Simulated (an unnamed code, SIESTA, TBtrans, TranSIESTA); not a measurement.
**Green-function transport: 5 layers of Ag in Ta(110), on the host's in-plane sites**

Which level of theory is enough for the transmission of 5 layers of Ag in Ta(110), on the host's in-plane sites? The current runs along the third cell vector; the first and last atoms are layers of the leads.

Program: SIESTA 5.4.2, TranSIESTA 5.4.2, TBtrans 5.4.2 and the unnamed code. Level of theory: PBE, numerical atomic orbitals (DZP), PseudoDojo norm-conserving files converted to PSML; other levels are named step by step, in the first sound run; inputs show where later runs differ. Results are calculated unless marked as measured.

Report form: the programs' logs are mostly left out.

## (1) The starting structure

The cell holds 18 atoms: 13 Ta and 5 Ag. Its edges and angles: a = 3.320 Å, b = 2.875 Å, c = 41.982 Å, α = 90.0°, β = 90.0°, γ = 54.7°. Regions: left electrode layer, 4 atoms (4 Ta); scattering region, 10 atoms (5 Ta and 5 Ag); right electrode layer, 4 atoms (4 Ta). The structure's axis is c.

As a file:

```xyz
18
Lattice="3.3200 0.0000 0.0000 1.6600 2.3476 0.0000 0.0000 0.0000 41.9816" Properties=species:S:1:pos:R:3 pbc="T T T"
Ta    0.0000    0.0000    1.1738
Ta    1.6600    0.0000    3.5214
Ta    0.0000    0.0000    5.8690
Ta    1.6600    0.0000    8.2166
Ta    0.0000    0.0000   10.5642
Ta    1.6600    0.0000   12.9118
Ag    0.0000    0.0000   15.2319
Ag    1.6600    0.0000   17.5244
Ag    0.0000    0.0000   19.8170
Ag    1.6600    0.0000   22.1096
Ag    0.0000    0.0000   24.4021
Ta    1.6600    0.0000   26.7222
Ta    0.0000    0.0000   29.0698
Ta    1.6600    0.0000   31.4174
Ta    0.0000    0.0000   33.7650
Ta    1.6600    0.0000   36.1126
Ta    0.0000    0.0000   38.4602
Ta    1.6600    0.0000   40.8078
```

## (2) Bulk run of the lead

The half-infinite leads enter through self-energies, which come from the Hamiltonian of one bulk principal layer. This run also gives the lead's Fermi level, to which the junction is matched.

File ELEC.fdf:

```
SystemLabel ELEC
NumberOfAtoms 4
NumberOfSpecies 2
%block ChemicalSpeciesLabel
  1 73 Ta
  2 47 Ag
%endblock ChemicalSpeciesLabel
LatticeConstant 1.0 Ang
%block LatticeVectors
  3.320000 0.000000 0.000000
  1.660000 2.347595 0.000000
  0.000000 0.000000 9.390378
%endblock LatticeVectors
AtomicCoordinatesFormat Ang
%block AtomicCoordinatesAndAtomicSpecies
  0.000000 0.000000 1.173797 1
  1.660000 0.000000 3.521392 1
  0.000000 0.000000 5.868986 1
  1.660000 0.000000 8.216581 1
%endblock AtomicCoordinatesAndAtomicSpecies
XC.Functional GGA
XC.Authors PBE
PAO.BasisSize DZP
PAO.EnergyShift 0.01 Ry
PAO.SplitNorm 0.15
Mesh.Cutoff 300 Ry
ElectronicTemperature 300 K
Spin non-polarized
MaxSCFIterations 200
SCF.MustConverge true
SCF.DM.Tolerance 0.0001
SCF.H.Tolerance 0.001 eV
SCF.Mixer.Method Pulay
SCF.Mixer.Weight 0.05
SCF.Mixer.History 10
WriteMullikenPop 1
%block kgrid.MonkhorstPack
  8 0 0 0.0
  0 10 0 0.0
  0 0 10 0.0
%endblock kgrid.MonkhorstPack
Diag.ParallelOverK true
TS.HS.Save true
TS.DE.Save true
```

Run with:

```console
$ OMP_NUM_THREADS=1 mpirun -n 4 siesta ELEC.fdf > dzp.lead.out
```

This step gave:

```
free energy                                    : -7083.1881 eV
Fermi energy                                   : -3.562 eV
orbitals                                       : 76
largest coupling past the next principal layer : 0 eV
```

SIESTA lists orbital radii in bohr. The longest on the lead's atoms, 6.78 bohr, is 3.59 Å, so two such orbitals overlap up to 7.17 Å; the nearest atoms of layers two apart are 11.85 Å apart. The projectors of the pseudopotentials let the Hamiltonian reach a little farther than the overlap.

The open system couples each principal layer to its neighbours alone. The stored Hamiltonian has no element past the next layer.

## (3) The junction at zero bias, case PBE, DZP

This step: PBE, numerical atomic orbitals (DZP), PseudoDojo norm-conserving files converted to PSML; open system by non-equilibrium Green functions (TranSIESTA 5.4.2).

The scattering region is made self-consistent with the leads attached; the density comes from a contour in the complex plane, and the charge is free to flow in or out.

File DEV.fdf:

```
SystemLabel DEV
NumberOfAtoms 18
NumberOfSpecies 2
%block ChemicalSpeciesLabel
  1 73 Ta
  2 47 Ag
%endblock ChemicalSpeciesLabel
LatticeConstant 1.0 Ang
%block LatticeVectors
  3.320000 0.000000 0.000000
  1.660000 2.347595 0.000000
  0.000000 0.000000 41.981593
%endblock LatticeVectors
AtomicCoordinatesFormat Ang
%block AtomicCoordinatesAndAtomicSpecies
  0.000000 0.000000 1.173797 1
  1.660000 0.000000 3.521392 1
  0.000000 0.000000 5.868986 1
  1.660000 0.000000 8.216581 1
  0.000000 0.000000 10.564175 1
  1.660000 0.000000 12.911770 1
  0.000000 0.000000 15.231853 2
  1.660000 0.000000 17.524426 2
  0.000000 0.000000 19.816999 2
  1.660000 0.000000 22.109572 2
  0.000000 0.000000 24.402145 2
  1.660000 0.000000 26.722228 1
  0.000000 0.000000 29.069823 1
  1.660000 0.000000 31.417417 1
  0.000000 0.000000 33.765012 1
  1.660000 0.000000 36.112606 1
  0.000000 0.000000 38.460201 1
  1.660000 0.000000 40.807795 1
%endblock AtomicCoordinatesAndAtomicSpecies
XC.Functional GGA
XC.Authors PBE
PAO.BasisSize DZP
PAO.EnergyShift 0.01 Ry
PAO.SplitNorm 0.15
Mesh.Cutoff 300 Ry
ElectronicTemperature 300 K
Spin non-polarized
MaxSCFIterations 200
SCF.MustConverge true
SCF.DM.Tolerance 0.002
SCF.H.Tolerance 0.03 eV
TS.SCF.DM.Tolerance 0.0001
TS.SCF.H.Tolerance 2.205e-04 Ry
SCF.Mixer.Method Pulay
SCF.Mixer.Weight 0.05
SCF.Mixer.History 10
WriteMullikenPop 1
%block kgrid.MonkhorstPack
  8 0 0 0.0
  0 10 0 0.0
  0 0 2 0.0
%endblock kgrid.MonkhorstPack
%block TS.Elecs
  Left
  Right
%endblock TS.Elecs
%block TS.Elec.Left
  HS ELEC.TSHS
  DM-init bulk
  chemical-potential Left
  semi-inf-direction -A3
  electrode-position 1
  bulk true
  Eta 0.0001 eV
  Out-of-core true
  tbt.Out-of-core false
%endblock TS.Elec.Left
%block TS.Elec.Right
  HS ELEC.TSHS
  DM-init bulk
  chemical-potential Right
  semi-inf-direction +A3
  electrode-position end -1
  bulk true
  Eta 0.0001 eV
  Out-of-core true
  tbt.Out-of-core false
%endblock TS.Elec.Right
%block TS.ChemPots
  Left
  Right
%endblock TS.ChemPots
%block TS.ChemPot.Left
  mu V/2
  contour.eq
    begin
      C-Left
      T-Left
    end
%endblock TS.ChemPot.Left
%block TS.Contour.C-Left
  part circle
  from -110.0 eV + V/2 to -10 kT + V/2
  points 40
  method g-legendre
%endblock TS.Contour.C-Left
%block TS.Contour.T-Left
  part tail
  from prev to inf
  points 10
  method g-fermi
%endblock TS.Contour.T-Left
%block TS.ChemPot.Right
  mu -V/2
  contour.eq
    begin
      C-Right
      T-Right
    end
%endblock TS.ChemPot.Right
%block TS.Contour.C-Right
  part circle
  from -110.0 eV - V/2 to -10 kT - V/2
  points 40
  method g-legendre
%endblock TS.Contour.C-Right
%block TS.Contour.T-Right
  part tail
  from prev to inf
  points 10
  method g-fermi
%endblock TS.Contour.T-Right
TS.Elecs.Neglect.Principal true
TS.Contours.Eq.Pole 2.5 eV
%block TS.Contours.nEq
  neq
%endblock TS.Contours.nEq
%block TS.Contour.nEq.neq
  part line
  from -|V|/2 - 5 kT to |V|/2 + 5 kT
  delta 0.02 eV
  method mid-rule
%endblock TS.Contour.nEq.neq
Diag.ParallelOverK true
SaveElectrostaticPotential true
DM.UseSaveDM true
SolutionMethod transiesta
TS.Voltage 0 eV
TS.SCF.dQ.Converge false
TS.Contours.nEq.Eta 0.005 eV
```

Run with:

```console
$ OMP_NUM_THREADS=1 mpirun -n 4 siesta DEV.fdf > dzp.scf0.out
```

Numbers from this step:

```
orbitals                         : 342
excess charge of the open region : 1.27e-4 e
```

The open region is not held to a fixed charge; it ends 1.3e-4 electron over neutrality, which is small.

## (4) Transmission at zero bias, case PBE, DZP

This step: PBE, numerical atomic orbitals (DZP), PseudoDojo norm-conserving files converted to PSML; open system by non-equilibrium Green functions (TBtrans 5.4.2).

With the Hamiltonian fixed, the transmission follows on an energy grid along the real axis; no further self-consistency is needed.

File TBT.fdf:

```
TS.Voltage 0 eV
%block TBT.k
  16 0 0 0.0
  0 18 0 0.0
  0 0 1 0.0
%endblock TBT.k
%block TBT.Contour.line
  from -1.02 eV to 1.02 eV
  delta 0.04 eV
  method mid-rule
%endblock TBT.Contour.line
TBT.T.Bulk true
TBT.DOS.Gf true
TBT.T.Eig 0
TBT.Elecs.Eta 0.0001 eV
%include DEV.fdf
```

Run with:

```console
$ OMP_NUM_THREADS=1 mpirun -n 4 tbtrans TBT.fdf > dzp.tbt0.out
```

Numbers from this step:

- transmission at the Fermi level: 0.3734
- open channels of the lead: 1.800
- conductance: 0.3755 G₀
- conductance per area: 3.73e14 S/m²

One spin. Table of transmission by energy, zero at the Fermi level:

| energy (eV) | transmission |
| --- | --- |
| -1.000 | 0.195 |
| -0.920 | 0.215 |
| -0.800 | 0.213 |
| -0.720 | 0.247 |
| -0.600 | 0.273 |
| -0.520 | 0.318 |
| -0.440 | 0.330 |
| -0.320 | 0.346 |
| -0.240 | 0.364 |
| -0.160 | 0.384 |
| -0.080 | 0.400 |
| -0.040 | 0.387 |
| 0.000 | 0.373 |
| 0.040 | 0.366 |
| 0.160 | 0.336 |
| 0.240 | 0.324 |
| 0.320 | 0.301 |
| 0.440 | 0.280 |
| 0.520 | 0.287 |
| 0.600 | 0.247 |
| 0.720 | 0.182 |
| 0.800 | 0.156 |
| 0.920 | 0.135 |
| 1.000 | 0.125 |

At the mean Fermi level; k in fractions of b1, b2. Transmission by k, the first 40 of 146 rows:

| k1 | k2 | weight | t |
| --- | --- | --- | --- |
| -0.4375 | 2.00e-17 | 0.006944 | 0.9994 |
| -0.375 | -3.50e-17 | 0.006944 | 0.7925 |
| -0.3125 | 2.59e-19 | 0.006944 | 2.08e-9 |
| -0.25 | 2.07e-19 | 0.006944 | 1.16e-9 |
| -0.1875 | -1.75e-17 | 0.006944 | 0.104 |
| -0.125 | 1.04e-19 | 0.006944 | 0.3723 |
| -0.0625 | 5.19e-20 | 0.006944 | 0.9845 |
| 0 | 0 | 0.003472 | 0.3053 |
| 0.5 | -4.15e-19 | 0.003472 | 0.01866 |
| -0.4375 | 0.05556 | 0.006944 | 0.8187 |
| -0.375 | 0.05556 | 0.006944 | 0.9063 |
| -0.3125 | 0.05556 | 0.006944 | 0.8098 |
| -0.25 | 0.05556 | 0.006944 | 6.72e-11 |
| -0.1875 | 0.05556 | 0.006944 | 3.90e-4 |
| -0.125 | 0.05556 | 0.006944 | 0.08634 |
| -0.0625 | 0.05556 | 0.006944 | 0.3443 |
| 0 | 0.05556 | 0.006944 | 0.9969 |
| 0.0625 | 0.05556 | 0.006944 | 0.9425 |
| 0.125 | 0.05556 | 0.006944 | 0.58 |
| 0.1875 | 0.05556 | 0.006944 | 0.2952 |
| 0.25 | 0.05556 | 0.006944 | 0.09597 |
| 0.3125 | 0.05556 | 0.006944 | 5.71e-8 |
| 0.375 | 0.05556 | 0.006944 | 0.08622 |
| 0.4375 | 0.05556 | 0.006944 | 0.7517 |
| 0.5 | 0.05556 | 0.006944 | 0.8541 |
| -0.4375 | 0.1111 | 0.006944 | 0.1812 |
| -0.375 | 0.1111 | 0.006944 | 0.9422 |
| -0.3125 | 0.1111 | 0.006944 | 0.1462 |
| -0.25 | 0.1111 | 0.006944 | 8.49e-10 |
| -0.1875 | 0.1111 | 0.006944 | 1.81e-8 |
| -0.125 | 0.1111 | 0.006944 | 0.2827 |
| -0.0625 | 0.1111 | 0.006944 | 0.01103 |
| 0 | 0.1111 | 0.006944 | 0.1205 |
| 0.0625 | 0.1111 | 0.006944 | 0.4253 |
| 0.125 | 0.1111 | 0.006944 | 0.4413 |
| 0.1875 | 0.1111 | 0.006944 | 0.3253 |
| 0.25 | 0.1111 | 0.006944 | 0.3189 |
| 0.3125 | 0.1111 | 0.006944 | 0.2752 |
| 0.375 | 0.1111 | 0.006944 | 0.9864 |
| 0.4375 | 0.1111 | 0.006944 | 0.144 |

Mulliken DOS an atom, one spin over height of the atomic layer and energy from the Fermi level.

Ten even steps from '0' (0.04 states/eV) to '9' (0.90 states/eV), each cell a mean:
```
0100000101
0100000101
1100000111
1200000212
2311111323
3410001433
3410001434
4510001544
4510001544
5510001555
5511211566
7610001677
7711111777
7711111789
8710001789
7710001789
7811111888
7911211988
6710001777
6710001777
6821012866
5610001666
```
Columns: height of the atomic layer (Å) from 10.6 to 31.4; rows upwards: energy from the Fermi level (eV) from -1 to 1.

One spin. The open channels of the lead by energy, zero at the Fermi level:

| energy (eV) | open channels of the lead |
| --- | --- |
| -1.000 | 1.39 |
| -0.920 | 1.43 |
| -0.800 | 1.50 |
| -0.720 | 1.53 |
| -0.600 | 1.47 |
| -0.520 | 1.49 |
| -0.440 | 1.63 |
| -0.320 | 2.08 |
| -0.240 | 2.05 |
| -0.160 | 1.95 |
| -0.040 | 1.85 |
| 0.000 | 1.80 |
| 0.040 | 1.72 |
| 0.160 | 1.53 |
| 0.240 | 1.41 |
| 0.320 | 1.30 |
| 0.440 | 1.19 |
| 0.520 | 1.09 |
| 0.600 | 1.04 |
| 0.720 | 0.743 |
| 0.800 | 0.632 |
| 0.920 | 0.576 |
| 1.000 | 0.597 |

One spin; device region. The density of states, device by energy, zero at the Fermi level; read off at these points:

| energy (eV) | density of states, device (states/eV) |
| --- | --- |
| -1.000 | 3.12 |
| -0.960 | 3.05 |
| -0.920 | 5.52 |
| -0.880 | 3.44 |
| -0.840 | 3.79 |
| -0.800 | 3.92 |
| -0.720 | 4.11 |
| -0.680 | 3.70 |
| -0.640 | 3.82 |
| -0.560 | 7.59 |
| -0.520 | 3.83 |
| -0.440 | 4.33 |
| -0.400 | 4.36 |
| -0.360 | 4.43 |
| -0.280 | 4.58 |
| -0.240 | 4.40 |
| -0.200 | 4.18 |
| -0.120 | 4.34 |
| -0.080 | 4.20 |
| -0.040 | 3.93 |
| 0.000 | 3.66 |
| 0.040 | 3.89 |
| 0.080 | 3.24 |
| 0.120 | 3.14 |
| 0.200 | 2.95 |
| 0.240 | 2.76 |
| 0.280 | 2.51 |
| 0.360 | 2.80 |
| 0.400 | 2.57 |
| 0.440 | 2.45 |
| 0.520 | 2.49 |
| 0.560 | 2.57 |
| 0.640 | 2.62 |
| 0.680 | 1.48 |
| 0.720 | 1.27 |
| 0.800 | 1.38 |
| 0.840 | 1.06 |
| 0.880 | 0.938 |
| 0.960 | 0.888 |
| 1.000 | 0.911 |

The conductance is 0.375 G0. By hand: With G0 = 2e²/h = 77.48 µS, G = 0.375 × 77.48 µS = 29.1 µS, a resistance of 34.4 kΩ a cell. Per area that is a resistance of 0.00268 Ω µm², or 2.12 fΩ m² once the contact resistance of the lead's 1.789 channels (thermal mean) is taken off.

## (5) The same cell by plane waves

This step: PBE, plane waves with PAW; transmission by layers (unnamed code).

Plane waves have no basis tied to the atoms, so this run checks the orbital bases from outside. It uses PAW potentials and a periodic cell whose end atoms stand for the leads. Level: PBE, plane waves with PAW; transmission by layers.

File input.yaml:

```yaml
crystal:
  lattice:
    - [3.32, 0.0, 0.0]
    - [1.66, 2.3475945135, 0.0]
    - [0.0, 0.0, 41.9815925117]
  atoms:
    - { symbol: Ta, position: [0.0, 0.0, 0.0279598078] }
    - { symbol: Ta, position: [0.5, 0.0, 0.0838794233] }
    - { symbol: Ta, position: [0.0, 0.0, 0.1397990389] }
    - { symbol: Ta, position: [0.5, 0.0, 0.1957186544] }
    - { symbol: Ta, position: [0.0, 0.0, 0.25163827] }
    - { symbol: Ta, position: [0.5, 0.0, 0.3075578855] }
    - { symbol: Ag, position: [0.0, 0.0, 0.3628221931] }
    - { symbol: Ag, position: [0.5, 0.0, 0.4174311927] }
    - { symbol: Ag, position: [0.0, 0.0, 0.4720401922] }
    - { symbol: Ag, position: [0.5, 0.0, 0.5266491918] }
    - { symbol: Ag, position: [0.0, 0.0, 0.5812581913] }
    - { symbol: Ta, position: [0.5, 0.0, 0.6365224989] }
    - { symbol: Ta, position: [0.0, 0.0, 0.6924421145] }
    - { symbol: Ta, position: [0.5, 0.0, 0.74836173] }
    - { symbol: Ta, position: [0.0, 0.0, 0.8042813456] }
    - { symbol: Ta, position: [0.5, 0.0, 0.8602009611] }
    - { symbol: Ta, position: [0.0, 0.0, 0.9161205767] }
    - { symbol: Ta, position: [0.5, 0.0, 0.9720401922] }
kpoints:
  mp_grid: { grid: [8, 10, 1] }
hamiltonian:
  xc: pbe
scf:
  occupations: { method: fermi_dirac, width: 0.05 }
output:
  transmission: { leads: [[0, 2]], e_range: [-1.0, 1.0], de: 0.04, kmesh: [16, 18] }
  write_potential: true
  write_density: true
  volumetric_format: npy
```

Run with:

```console
$ dft run input.yaml --threads 4 --pin off --max-ram 14336MiB --backend cpu --events-out ev --progress --plain --runs-dir out
```

Elapsed: 6 min, on 4 threads; peak memory 2.2 GiB; 17 min of CPU time.

This step gave:

```
free energy                     : -167071.4712 eV
transmission at the Fermi level : 0.3686
```

One spin. Transmission against energy, zero at the Fermi level:

energy (eV), transmission and a bar from the least value:
```
   -1.000      0.190 #########
   -0.920      0.201 ##########
   -0.800      0.209 ##########
   -0.720      0.241 ##############
   -0.600      0.258 ################
   -0.520      0.306 #####################
   -0.440      0.323 #######################
   -0.320      0.350 #########################
   -0.240      0.355 ##########################
   -0.160      0.377 ############################
   -0.120      0.394 ##############################
   -0.040      0.372 ############################
    0.000      0.369 ###########################
    0.040      0.361 ###########################
    0.160      0.338 ########################
    0.240      0.323 #######################
    0.320      0.308 #####################
    0.440      0.292 ###################
    0.520      0.284 ##################
    0.600      0.233 #############
    0.720      0.171 ######
    0.800      0.165 ######
    0.920      0.120 #
    1.000      0.109
```

One spin. The open channels of the lead by energy, zero at the Fermi level:

| energy (eV) | open channels of the lead |
| --- | --- |
| -1.000 | 1.39 |
| -0.920 | 1.43 |
| -0.880 | 1.46 |
| -0.800 | 1.50 |
| -0.720 | 1.52 |
| -0.640 | 1.52 |
| -0.600 | 1.45 |
| -0.520 | 1.47 |
| -0.440 | 1.61 |
| -0.360 | 1.81 |
| -0.320 | 2.11 |
| -0.240 | 2.02 |
| -0.160 | 1.93 |
| -0.120 | 1.90 |
| -0.040 | 1.84 |
| 0.000 | 1.80 |
| 0.040 | 1.69 |
| 0.120 | 1.61 |
| 0.160 | 1.51 |
| 0.240 | 1.40 |
| 0.320 | 1.29 |
| 0.360 | 1.25 |
| 0.440 | 1.19 |
| 0.520 | 1.10 |
| 0.600 | 1.03 |
| 0.640 | 0.934 |
| 0.720 | 0.698 |
| 0.800 | 0.611 |
| 0.880 | 0.569 |
| 0.920 | 0.556 |
| 1.000 | 0.597 |

The transmission at the Fermi level is 0.369.

At the Fermi level the transmission is 0.369.

## (6) Self-consistent junction, 0 V, case basis SZP

This step: PBE, numerical atomic orbitals (SZP), PseudoDojo norm-conserving files converted to PSML; open system by non-equilibrium Green functions (TranSIESTA 5.4.2).

Changed here: basis SZP. A smaller basis is cheaper as a rule and a larger one more complete; the conductance shows what that is worth. The electrode was run again at this level first.

DEV.fdf: that of step 3 with these lines changed.

```diff
@@ -36,3 +36,3 @@
 XC.Authors PBE
-PAO.BasisSize DZP
+PAO.BasisSize SZP
 PAO.EnergyShift 0.01 Ry
```

Run with:

```console
$ OMP_NUM_THREADS=1 mpirun -n 4 siesta DEV.fdf > szp.scf0.out
```

The open region is not held to a fixed charge; it ends 6.3e-4 electron over neutrality, which is small.

## (7) Transmission at zero bias, case basis SZP

This step: PBE, numerical atomic orbitals (SZP), PseudoDojo norm-conserving files converted to PSML; open system by non-equilibrium Green functions (TBtrans 5.4.2).

TBT.fdf is that of step 4.

Run with:

```console
$ OMP_NUM_THREADS=1 mpirun -n 4 tbtrans TBT.fdf > szp.tbt0.out
```

One spin. Table of transmission by energy, zero at the Fermi level:

| energy (eV) | transmission |
| --- | --- |
| -1.000 | 0.192 |
| -0.920 | 0.203 |
| -0.880 | 0.212 |
| -0.800 | 0.219 |
| -0.720 | 0.237 |
| -0.640 | 0.266 |
| -0.600 | 0.271 |
| -0.520 | 0.318 |
| -0.440 | 0.338 |
| -0.360 | 0.328 |
| -0.320 | 0.354 |
| -0.240 | 0.355 |
| -0.160 | 0.378 |
| -0.120 | 0.390 |
| -0.080 | 0.392 |
| -0.040 | 0.384 |
| 0.000 | 0.369 |
| 0.040 | 0.360 |
| 0.120 | 0.341 |
| 0.160 | 0.337 |
| 0.240 | 0.323 |
| 0.320 | 0.300 |
| 0.360 | 0.289 |
| 0.440 | 0.288 |
| 0.520 | 0.280 |
| 0.600 | 0.242 |
| 0.640 | 0.220 |
| 0.720 | 0.169 |
| 0.800 | 0.156 |
| 0.880 | 0.135 |
| 0.920 | 0.133 |
| 1.000 | 0.123 |

The conductance is 0.370 G0, 1.4 % under that of the case PBE, DZP. Per area that is a resistance of 0.00272 Ω µm², or 2.15 fΩ m² once the contact resistance of the lead's 1.782 channels (thermal mean) is taken off.

## (8) The junction at zero bias, case two zetas on s and p semicore shells

This step: PBE, numerical atomic orbitals (DZP), PseudoDojo norm-conserving files converted to PSML; open system by non-equilibrium Green functions (TranSIESTA 5.4.2).

Changed here: two zetas on s and p semicore shells. A second zeta on the semicore shells lowers the energy and can shift d bands. The electrode was run again at this level first.

DEV.fdf: that of step 6 with these lines changed.

```diff
@@ -36,3 +36,3 @@
 XC.Authors PBE
-PAO.BasisSize SZP
+PAO.BasisSize DZP
 PAO.EnergyShift 0.01 Ry
@@ -52,2 +52,22 @@
 WriteMullikenPop 1
+%block PAO.Basis
+Ta 4
+  n=5 0 2
+    0.0 0.0
+  n=6 0 2 P 1
+    0.0 0.0
+  n=5 1 2
+    0.0 0.0
+  n=5 2 2
+    0.0 0.0
+Ag 4
+  n=4 0 2
+    0.0 0.0
+  n=5 0 2 P 1
+    0.0 0.0
+  n=4 1 2
+    0.0 0.0
+  n=4 2 2
+    0.0 0.0
+%endblock PAO.Basis
 %block kgrid.MonkhorstPack
```

Run with:

```console
$ OMP_NUM_THREADS=1 mpirun -n 4 siesta DEV.fdf > semicore.scf0.out
```

The open region is not held to a fixed charge; it ends 5.7e-4 electron over neutrality, which is small.

[end of part 1 of 2]

[Logs are printed without paths, hosts, clocks, repeated set-up lines and the standing remarks that a program may print on its own settings, such as how far it seeks lower states.]

[Hosts, paths, dates, database ids (printed as entryN), source tags and the programs' standing remarks are cut or masked in the printed files.]
